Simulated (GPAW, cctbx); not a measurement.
# BeSe under hydrostatic strain (PBE): the 111 structure factor

Question: how do the X-ray and electron structure factors of 111 follow the lattice constant, and does the bonding part keep its size?

BeSe (F-43m, 8 atoms in the cube) is run at 7 fixed lattice constants; settings at the smallest: PBE, 600 eV, 8×8×8 k-points, Fermi–Dirac width 0.02 eV. All densities: GPAW, PBE, all-electron density rebuilt from PAW, static atoms, no spin–orbit coupling; “free” means superposed spherical PBE atoms. F and V are absolute values.

| a (Å) | d (Å) | F free (e) | F crystal (e) | ΔF (e) | V free (V) | V crystal (V) | Δρ at the bond midpoint (e/Å³) |
| --- | --- | --- | --- | --- | --- | --- | --- |
| 4.9728 | 2.8710 | 112.73 | 113.40 | +0.67 | 7.569 | 7.329 | +0.16 |
| 5.0505 | 2.9159 | 113.22 | 113.87 | +0.66 | 7.306 | 7.077 | +0.15 |
| 5.1178 | 2.9548 | 113.62 | 114.27 | +0.65 | 7.088 | 6.867 | +0.14 |
| 5.1800 | 2.9907 | 113.99 | 114.63 | +0.64 | 6.894 | 6.681 | +0.14 |
| 5.2473 | 3.0295 | 114.39 | 115.01 | +0.63 | 6.691 | 6.487 | +0.13 |
| 5.3872 | 3.1103 | 115.17 | 115.78 | +0.61 | 6.294 | 6.106 | +0.12 |

**Problem.** Fit |V(111)| of the crystal against a and predict it at a = 5.3147 Å.

Take x = a − 5.2. Least squares by hand for |V| = A + B·x, n = 6: Σx = -0.24440, Σy = 40.5470, Σx² = 0.118408, Σxy = -1.9714. B = (nΣxy − ΣxΣy)/(nΣx² − (Σx)²) = -2.9483, A = (Σy − BΣx)/n = 6.6377. Residuals: +0.021, -0.002, -0.013, -0.016, -0.011, +0.020 V.

At x = 0.1147 the line gives 6.300 V.

A parabola through the same points has an x² coefficient of +0.8514 (r.m.s. residual 0.000, against 0.015 for the line) and gives 6.299 V.

The withheld run gives 6.299 V: the line misses by +0.001 and the parabola by 0.000 V, on a range of 1.223 V across the series. The line's close hit is chance: its residuals are curved and cross zero near this point. Its full row: a (Å) 5.3147, d (Å) 3.0684, F free (e) 114.77, F crystal (e) 115.39, ΔF (e) +0.62, V free (V) 6.496, V crystal (V) 6.299, Δρ at the bond midpoint (e/Å³) +0.13.

|V| falls by 0.153 V, or 2.3 %, for each per cent of expansion. The bonding part ΔF goes from +0.67 e at the smallest cell to +0.61 e at the largest, so it shrinks as the cell expands. In V it is worth -3.2 to -3.0 %.

Measured cost of this study's runs, whether or not they are used above (BeSe), on shared hosts:

| program | run | level | atoms | k-mesh | cutoff | hardware | runs | wall time |
| --- | --- | --- | --- | --- | --- | --- | --- | --- |
| GPAW | SCF and density | PBE | 2 | 8×8×8 | 600 eV | 4 MPI ranks of Intel Xeon at 2.70GHz | 1 | 5.9 s |
| cctbx | structure factors | – | – | – | – | 1 thread of Intel Xeon at 2.70GHz | 1 | 0.35 s |
| GPAW | SCF and density | PBE | 2 | 8×8×8 | 600 eV | 4 MPI ranks of Arm Neoverse N1 | 4 | 8.4 to 9.2 s each |
| cctbx | structure factors | – | – | – | – | 1 thread of Arm Neoverse N1 | 6 | 0.46 to 0.6 s each |
| GPAW | SCF and density | PBE | 2 | 7×7×7 | 600 eV | 4 MPI ranks of Arm Neoverse N1 | 2 | 8.6 to 8.9 s each |

Each time is that of one step. Some steps read the files of earlier runs, which need not all be listed here.
